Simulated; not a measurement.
Entries from a set of simulations; values are calculated unless marked as measured.

```xyz
7
Lattice="3.420 0.000 0.000 -1.710 2.962 0.000 0.000 0.000 27.428" Properties=species:S:1:pos:R:3 subject="WSi2P4 monolayer in a perpendicular field" method="plane-wave DFT, PBE-D3(BJ), built-in PAW (and 1 further level or step)" program="unnamed code" settings_of_one_run="cutoff 420 eV, 18×18×1 k-mesh, smearing width 0.02585 eV, 1 layers, stack WSi2P4 monolayer" cost="4 runs, 2.5 min in all on 2 threads of Intel Xeon Platinum 8488C (Sapphire Rapids), shared host (the runs of this entry)" notes="The program’s warnings: xc potential rough in thin density. Semilocal functionals give gaps that are too small, and excitons are not included. Spin-orbit coupling is left out, which matters for the bands of elements this heavy. The outer anions sit over the metal atoms, one of several polytypes of such layers and not the lowest for every compound." gap_without_field="0.936 eV" ionisation_energy_upper_face="5.25 eV" electron_affinity_upper_face="4.31 eV" equivalent_conductor_thickness_atoms_held="11.3 Å"
P     0.000    0.000    9.000
Si    0.000    1.975   10.041
P     0.000    1.975   12.279
W     0.000    0.000   13.714
P     0.000    1.975   15.150
Si    0.000    1.975   17.387
P     0.000    0.000   18.428
```

[Logs are printed without paths, hosts, clocks, repeated set-up lines and the standing remarks that a program may print on its own settings, such as how far it seeks lower states.]

[Hosts, paths, dates, database ids (printed as entryN), source tags and the programs' standing remarks are cut or masked in the printed files.]

[Maps of the electrostatic potential energy from the program leave out the sawtooth potential of an applied field or a dipole correction, so their vacuum need not be flat; planar profiles and work functions include it.]
